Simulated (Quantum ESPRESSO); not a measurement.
# Collinear magnetic orders of LaCrGe3 with Quantum ESPRESSO

Wanted: the moments of LaCrGe3 and the energy of each order that was tried.

Main program and level: Quantum ESPRESSO 7.5; PBEsol; plane waves with GBRV 1.5 PBEsol potentials, no spin-orbit coupling.

## 1. Set-up

Symmetry: P6_3/mmc, No. 194, hexagonal system. Conventional cell: a = 6.200 Å, b = 6.200 Å, c = 5.766 Å, α = 90.00°, β = 90.00°, γ = 120.00°. Nearest to La lie 12 Ge at 3.11 to 3.25 Å. Nearest to Cr lie 6 Ge at 2.53 Å. Ge has 2 Cr at 2.53 Å and 2 Ge at 2.60 Å and 4 La at 3.11 to 3.25 Å nearest. Farther neighbours are not listed.

The cell comes from the Crystallography Open Database.

## 2. Run 1, typed as ferro ++

The signs are those of the starting moments on the seeded atoms, the atoms that are given a moment.

Contents of pw.in:

```
&CONTROL
  calculation = 'scf'
  prefix = 'pwscf'
  outdir = './tmp'
  pseudo_dir = './pseudo'
  disk_io = 'nowf'
/
&SYSTEM
  ibrav = 0
  nat = 10
  ntyp = 3
  ecutwfc = 40
  ecutrho = 280
  nbnd = 86
  occupations = 'smearing'
  smearing = 'fd'
  degauss = 0.00734986
  nspin = 2
  starting_magnetization(1) = 0
  starting_magnetization(2) = 0.1786
  starting_magnetization(3) = 0
/
&ELECTRONS
  conv_thr = 2d-08
  electron_maxstep = 150
  mixing_beta = 0.3
/
ATOMIC_SPECIES
La    138.9055 la_pbesol_v1.uspp.F.UPF
Cr     51.9961 cr_pbesol_v1.5.uspp.F.UPF
Ge     72.6300 ge_pbesol_v1.4.uspp.F.UPF
CELL_PARAMETERS angstrom
   6.2004000000    0.0000000000    0.0000000000
  -3.1002000000    5.3697039136    0.0000000000
   0.0000000000    0.0000000000    5.7660000000
ATOMIC_POSITIONS crystal
La      0.3333333333    0.6666666667    0.7500000000
La      0.6666666667    0.3333333333    0.2500000000
Cr      0.0000000000    0.0000000000    0.0000000000
Cr      0.0000000000    0.0000000000    0.5000000000
Ge      0.1933500000    0.3867000000    0.2500000000
Ge      0.8066500000    0.1933500000    0.7500000000
Ge      0.6133000000    0.8066500000    0.2500000000
Ge      0.8066500000    0.6133000000    0.7500000000
Ge      0.1933500000    0.8066500000    0.2500000000
Ge      0.3867000000    0.1933500000    0.7500000000
K_POINTS automatic
6 6 6 0 0 0
```

Command:

```
$ OMP_NUM_THREADS=1 mpirun -n 4 pw.x -nk 4 -in pw.in > pw.out
```

Log:

```text
Program PWSCF v.7.5 starts

     Message from routine setup:
     using ibrav=0 with symmetry is DISCOURAGED, use correct ibrav instead

     K-points division:     npool     =       4
     Subspace diagonalization in iterative solution of the eigenvalue problem:

     G-vector sticks info
     --------------------
     sticks:   dense  smooth     PW     G-vecs:    dense   smooth      PW
     Sum        2653    1519    433               102491    44245    6863

     Using Slab Decomposition

     bravais-lattice index     =            0
     lattice parameter (alat)  =      11.7171  a.u.
     unit-cell volume          =    1295.5115 (a.u.)^3
     number of atoms/cell      =           10
     number of atomic types    =            3
     number of electrons       =       134.00
     number of Kohn-Sham states=           86
     kinetic-energy cutoff     =      40.0000  Ry
     charge density cutoff     =     280.0000  Ry
     scf convergence threshold =      2.0E-08
     mixing beta               =       0.3000
     number of iterations used =            8  plain     mixing
     Exchange-correlation= SLA  PW   PSX  PSC
                           (   1   4  10   8   0   0   0)

     celldm(1)=  11.717058  celldm(2)=   0.000000  celldm(3)=   0.000000
     celldm(4)=   0.000000  celldm(5)=   0.000000  celldm(6)=   0.000000

     crystal axes: (cart. coord. in units of alat)
               a(1) = (   1.000000   0.000000   0.000000 )
               a(2) = (  -0.500000   0.866025   0.000000 )
               a(3) = (   0.000000   0.000000   0.929940 )

     reciprocal axes: (cart. coord. in units 2 pi/alat)
               b(1) = (  1.000000  0.577350 -0.000000 )
               b(2) = (  0.000000  1.154701  0.000000 )
               b(3) = (  0.000000 -0.000000  1.075338 )

     PseudoPot. # 1 for La read from file:
     la_pbesol_v1.uspp.F.UPF
     Pseudo is Ultrasoft + core correction, Zval = 11.0
     Generated by new atomic code, or converted to UPF format
     Using radial grid of  995 points,  8 beta functions with:
                l(1) =   0
                l(2) =   0
                l(3) =   1
                l(4) =   1
                l(5) =   2
                l(6) =   2
                l(7) =   3
                l(8) =   3
     Q(r) pseudized with  8 coefficients,  rinner =    1.700   1.700   1.700
                                                       1.700   1.700   1.700
                                                       1.700

     PseudoPot. # 2 for Cr read from file:
     cr_pbesol_v1.5.uspp.F.UPF
     Pseudo is Ultrasoft + core correction, Zval = 14.0
     Generated by new atomic code, or converted to UPF format
     Using radial grid of  857 points,  6 beta functions with:
                l(1) =   0
                l(2) =   0
                l(3) =   1
                l(4) =   1
                l(5) =   2
                l(6) =   2
     Q(r) pseudized with  8 coefficients,  rinner =    0.950   0.950   0.950
                                                       0.950   0.950

     PseudoPot. # 3 for Ge read from file:
     ge_pbesol_v1.4.uspp.F.UPF
     Pseudo is Ultrasoft + core correction, Zval = 14.0
     Generated by new atomic code, or converted to UPF format
     Using radial grid of  873 points,  6 beta functions with:
                l(1) =   0
                l(2) =   0
                l(3) =   1
                l(4) =   1
                l(5) =   2
                l(6) =   2
     Q(r) pseudized with  8 coefficients,  rinner =    1.400   1.400   1.400
                                                       1.400   1.400

     atomic species   valence    mass     pseudopotential
     La               11.00   138.90550     La( 1.00)
     Cr               14.00    51.99610     Cr( 1.00)
     Ge               14.00    72.63000     Ge( 1.00)

     Starting magnetic structure
     atomic species   magnetization
     La              0.000
     Cr              0.179
     Ge              0.000

     24 Sym. Ops., with inversion, found (12 have fractional translation)

   Cartesian axes

     site n.     atom                  positions (alat units)
         1        La     tau(   1) = (  -0.0000000   0.5773503   0.6974550  )
         2        La     tau(   2) = (   0.5000000   0.2886751   0.2324850  )
         3        Cr     tau(   3) = (   0.0000000   0.0000000   0.0000000  )
         4        Cr     tau(   4) = (   0.0000000   0.0000000   0.4649700  )
         5        Ge     tau(   5) = (   0.0000000   0.3348920   0.2324850  )
         6        Ge     tau(   6) = (   0.7099750   0.1674460   0.6974550  )
         7        Ge     tau(   7) = (   0.2099750   0.6985794   0.2324850  )
         8        Ge     tau(   8) = (   0.5000000   0.5311334   0.6974550  )
         9        Ge     tau(   9) = (  -0.2099750   0.6985794   0.2324850  )
        10        Ge     tau(  10) = (   0.2900250   0.1674460   0.6974550  )

     number of k points=    28  Fermi-Dirac smearing, width (Ry)=  0.0073
                       cart. coord. in units 2pi/alat
        k(    1) = (   0.0000000   0.0000000   0.0000000), wk =   0.0046296
        k(    2) = (   0.0000000   0.0000000   0.1792230), wk =   0.0092593
        k(    3) = (   0.0000000   0.0000000   0.3584461), wk =   0.0092593
        k(    4) = (   0.0000000   0.0000000  -0.5376691), wk =   0.0046296
        k(    5) = (   0.0000000   0.1924501   0.0000000), wk =   0.0277778
        [... 23 further k-points ...]

     Dense  grid:   102491 G-vectors     FFT dimensions: (  64,  64,  60)

     Smooth grid:    44245 G-vectors     FFT dimensions: (  48,  48,  48)

     Check: negative core charge=   -0.000002
     Generating pointlists ...
     new r_m :   0.2071 (alat units)  2.4269 (a.u.) for type    1
     new r_m :   0.1682 (alat units)  1.9704 (a.u.) for type    2
     new r_m :   0.1682 (alat units)  1.9704 (a.u.) for type    3

     Initial potential from superposition of free atoms

     starting charge     131.9363, renormalised to     134.0000

     negative rho (up, down):  7.792E-02 7.737E-02
     Starting wfcs are  114 randomized atomic wfcs

     Self-consistent Calculation

     iteration #  1     ecut=    40.00 Ry     beta= 0.30
     Davidson diagonalization with overlap
     ethr =  1.00E-02,  avg # of iterations =  2.0

     negative rho (up, down):  7.369E-02 7.397E-02

     total energy              =   -1827.88559944 Ry
     estimated scf accuracy    <      16.99737986 Ry

     total magnetization       =     2.18 Bohr mag/cell
     absolute magnetization    =     2.59 Bohr mag/cell

     iteration #  2     ecut=    40.00 Ry     beta= 0.30
     Davidson diagonalization with overlap
     ethr =  1.00E-02,  avg # of iterations =  5.6

     negative rho (up, down):  2.422E-02 2.418E-02

     total energy              =   -1832.54001502 Ry
     estimated scf accuracy    <      52.57099941 Ry

     total magnetization       =     0.07 Bohr mag/cell
     absolute magnetization    =     0.20 Bohr mag/cell

     iteration #  3     ecut=    40.00 Ry     beta= 0.30
     Davidson diagonalization with overlap
     ethr =  1.00E-02,  avg # of iterations =  6.1

     negative rho (up, down):  4.086E-02 4.073E-02

     total energy              =   -1834.22303272 Ry
     estimated scf accuracy    <      11.43019577 Ry

     total magnetization       =     0.96 Bohr mag/cell
     absolute magnetization    =     1.55 Bohr mag/cell

     [... further iterations left out ...]

     iteration # 16     ecut=    40.00 Ry     beta= 0.30
     Davidson diagonalization with overlap
     ethr =  4.15E-09,  avg # of iterations =  4.6

     negative rho (up, down):  5.037E-02 4.788E-02

     total energy              =   -1834.66984831 Ry
     estimated scf accuracy    <       0.00000454 Ry

     total magnetization       =     2.83 Bohr mag/cell
     absolute magnetization    =     4.17 Bohr mag/cell

     iteration # 17     ecut=    40.00 Ry     beta= 0.30
     Davidson diagonalization with overlap
     ethr =  3.39E-09,  avg # of iterations =  2.0

     negative rho (up, down):  5.038E-02 4.789E-02

     total energy              =   -1834.66984836 Ry
     estimated scf accuracy    <       0.00000133 Ry

     total magnetization       =     2.83 Bohr mag/cell
     absolute magnetization    =     4.17 Bohr mag/cell

     iteration # 18     ecut=    40.00 Ry     beta= 0.30
     Davidson diagonalization with overlap
     ethr =  9.92E-10,  avg # of iterations =  4.0

     negative rho (up, down):  5.038E-02 4.789E-02

     total energy              =   -1834.66984859 Ry
     estimated scf accuracy    <       0.00000009 Ry

     total magnetization       =     2.83 Bohr mag/cell
     absolute magnetization    =     4.18 Bohr mag/cell

     iteration # 19     ecut=    40.00 Ry     beta= 0.30
     Davidson diagonalization with overlap
     ethr =  6.97E-11,  avg # of iterations =  4.9

     negative rho (up, down):  5.038E-02 4.790E-02

     Magnetic moment per site  (integrated on atomic sphere of radius R)
     atom   1 (R=0.207)  charge=  8.3343  magn= -0.0566
     atom   2 (R=0.207)  charge=  8.3343  magn= -0.0566
     atom   3 (R=0.168)  charge= 12.2350  magn=  1.5860
     atom   4 (R=0.168)  charge= 12.2350  magn=  1.5860
     atom   5 (R=0.168)  charge= 12.0076  magn= -0.0375
     atom   6 (R=0.168)  charge= 12.0076  magn= -0.0375
     atom   7 (R=0.168)  charge= 12.0076  magn= -0.0375
     atom   8 (R=0.168)  charge= 12.0076  magn= -0.0375
     atom   9 (R=0.168)  charge= 12.0076  magn= -0.0375
     atom  10 (R=0.168)  charge= 12.0076  magn= -0.0375

     End of self-consistent calculation

     [... lines left out ...]
     the Fermi energy is    13.2966 ev

!    total energy              =   -1834.66984864 Ry
     estimated scf accuracy    <          3.2E-09 Ry
     smearing contrib. (-TS)   =      -0.01003449 Ry
     internal energy E=F+TS    =   -1834.65981415 Ry

     The total energy is F=E-TS. E is the sum of the following terms:
     one-electron contribution =    -940.33066651 Ry
     hartree contribution      =     583.64206907 Ry
     xc contribution           =    -488.62676415 Ry
     ewald contribution        =    -989.34445256 Ry

     total magnetization       =     2.83 Bohr mag/cell
     absolute magnetization    =     4.18 Bohr mag/cell

     convergence has been achieved in  19 iterations

=------------------------------------------------------------------------------=
   JOB DONE.
=------------------------------------------------------------------------------=
```

Run time: 3 min. Hardware: 4 MPI ranks of AMD EPYC 9R45, shared host; peak memory 2 GiB.

Spin moment in the atom's sphere by atom:

```
atom  spin moment in the atom's sphere (μB)
 La1                                  -0.06
 La2                                  -0.06
 Cr3                                   1.59
 Cr4                                   1.59
 Ge5                                  -0.04
 Ge6                                  -0.04
 Ge7                                  -0.04
 Ge8                                  -0.04
 Ge9                                  -0.04
Ge10                                  -0.04
```

Numbers from this step:

| Item | Value |
| --- | --- |
| smearing term TS | 0.1365 eV |
| magnetization | 2.83 μB |
| absolute magnetization | 4.178 μB |
| final state | ferromagnetic |

Spin density in the ab plane at fractional z = 0.250, with atoms of La and Ge within 0.2 Å of it.

Values in units of 1e-2 e/Å³, 9 rows by 16 columns, each cell a mean:
```
 0.2 -0.3 -0.9 -1.0 -1.0 -0.7  0.0  0.3  0.2 -0.4 -0.8 -1.1 -1.3 -0.6  0.1  0.4
-0.8 -1.1 -0.5 -0.6  0.1  0.0  0.2  0.2  0.0 -0.1 -0.6 -0.7 -1.2 -0.6 -0.1 -0.2
-1.3 -0.8 -0.1  0.1 -0.1 -0.2 -0.2  0.0  0.0 -0.2 -0.8 -1.3 -1.0 -0.7 -0.7 -1.0
-0.3  0.1  0.3  0.1 -0.1 -0.1  0.1  0.3  0.2 -0.3 -0.6 -0.7 -0.6 -0.6 -0.7 -0.6
 0.2  0.1  0.1  0.1  0.1 -0.1  0.1  0.2  0.1 -0.2 -0.5 -0.3 -0.3 -0.5 -0.3  0.0
-0.8 -0.8 -0.2 -0.6 -0.5 -0.9 -0.6 -0.3 -0.4 -0.8 -1.8 -1.8 -0.9 -0.6 -0.4 -0.5
-1.3 -1.2 -0.9 -1.1 -1.3 -1.0 -0.7 -0.4 -0.2 -0.7 -1.6 -0.6 -0.2 -0.5 -0.8 -1.0
-0.3 -0.3 -0.3 -0.4 -0.6 -0.7 -0.7 -0.5 -0.4 -0.5 -0.5 -0.5 -0.7 -0.7 -0.5 -0.3
 0.4  0.4  0.1 -0.5 -1.0 -1.1 -0.7 -0.2  0.1 -0.1 -0.6 -1.1 -1.0 -0.6  0.0  0.4
```
Columns run along a (6.2 Å), rows up along b (6.2 Å). Atoms in or near the plane, at fractional coordinates: La at (0.67, 0.33), Ge at (0.19, 0.39), Ge at (0.61, 0.81), Ge at (0.19, 0.81).

Valence density in the ab plane at fractional z = 0.250, with atoms of La and Ge within 0.2 Å of it. It is the smooth field of the valence electrons, not physical close to the nuclei.

Ten steps, logarithmic in the rise over the least value, from '0' (-1 e/Å³) to '9' (39 e/Å³), each cell a mean:
```
22233322222332222
22356422235643222
23698422369842222
24786322379632222
23443222344322222
22322222232222222
22222222222222222
22233322222233322
22477422223444322
23798422234334322
24775222343034322
23432222343343222
22222222344332222
22222222233222222
22222222222222222
22222222222222222
```
Columns run along a (6.2 Å), rows up along b (6.2 Å). Atoms in or near the plane, at fractional coordinates: La at (0.67, 0.33), Ge at (0.19, 0.39), Ge at (0.61, 0.81), Ge at (0.19, 0.81).

[end of part 1 of 3]

[Logs and program files are shortened in this print: banners, set-up blocks, solver, clock and traceback lines can be left out without a mark of their own.]

[Logs are printed without paths, hosts, clocks, repeated set-up lines and the standing remarks that a program may print on its own settings, such as how far it seeks lower states.]

[Hosts, paths, dates, database ids (printed as entryN), source tags and the programs' standing remarks are cut or masked in the printed files.]

[Where a cell is said to come from a database of computed structures, the database is the Materials Project.]
